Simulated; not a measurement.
Two G0W0 runs on GeH/GeH (chair bilayer).

The cell holds 8 atoms: 4 Ge and 4 H. Its edges and angles: a = 3.990 Å, b = 3.990 Å, c = 42.200 Å, α = 90.0°, β = 90.0°, γ = 120.0°. Regions: layer 1 (GeH), 4 atoms (2 Ge and 2 H); layer 2 (GeH), 4 atoms (2 Ge and 2 H). Vacuum lies along c.

```xyz
8
Lattice="3.9904 0.0000 0.0000 -1.9952 3.4558 0.0000 0.0000 0.0000 42.2000" Properties=species:S:1:pos:R:3
Ge    0.0000    2.3038   18.6332
Ge    1.9952    1.1519   17.8937
H     0.0000    2.3038   20.1826
H     1.9952    1.1519   16.3478
Ge    0.0000    0.0000   24.3063
Ge    0.0000    2.3038   23.5668
H     0.0000    0.0000   25.8522
H     0.0000    2.3038   22.0174
```

The structure was relaxed with PBEsol-D3(BJ). The runs that relaxed it are not among those shown.

The first (start PBEsol, 6×6×1 mesh, 538 empty bands, screening to 55 eV, PAW set soft_1 files; 4 threads of Arm Neoverse V1, shared host) gave, on its mesh: starting gap 1.21 eV, G0W0 gap 2.21 eV, mean of 1 + 4πα/V (set by the cell height) 3.98, 5.5 min.

The second changes empty bands from 538 to 217 and screening cutoff (eV) from 55.0 to 30. What does it give?

It gave: starting gap 1.21 eV, G0W0 gap 2.05 eV, mean of 1 + 4πα/V (set by the cell height) 4.13, 84 s. The G0W0 gap moves by −0.16 eV, +0.00 eV from the start and −0.16 eV from the correction. Σc changes by +0.35 eV at the valence top and +0.19 eV at the conduction bottom, and Σx − Vxc between them by +0.0001 eV.

Limits: not at the basis limit; coarse mesh for a sheet; no spin-orbit coupling.

[Paths, hosts, dates, memory and timing lines, banners, echoed tables and standing remarks are left out of the program output.]

[Logs are printed without paths, hosts, clocks, repeated set-up lines and the standing remarks that a program may print on its own settings, such as how far it seeks lower states.]

[Runs of the session that timed out or met a known fault of the program may be left out.]

[Cells called generated may have been cut or substituted from an entry of the Crystallography Open Database or the Materials Project.]

[Hosts, paths, dates, database ids (printed as entryN), source tags and the programs' standing remarks are cut or masked in the printed files.]
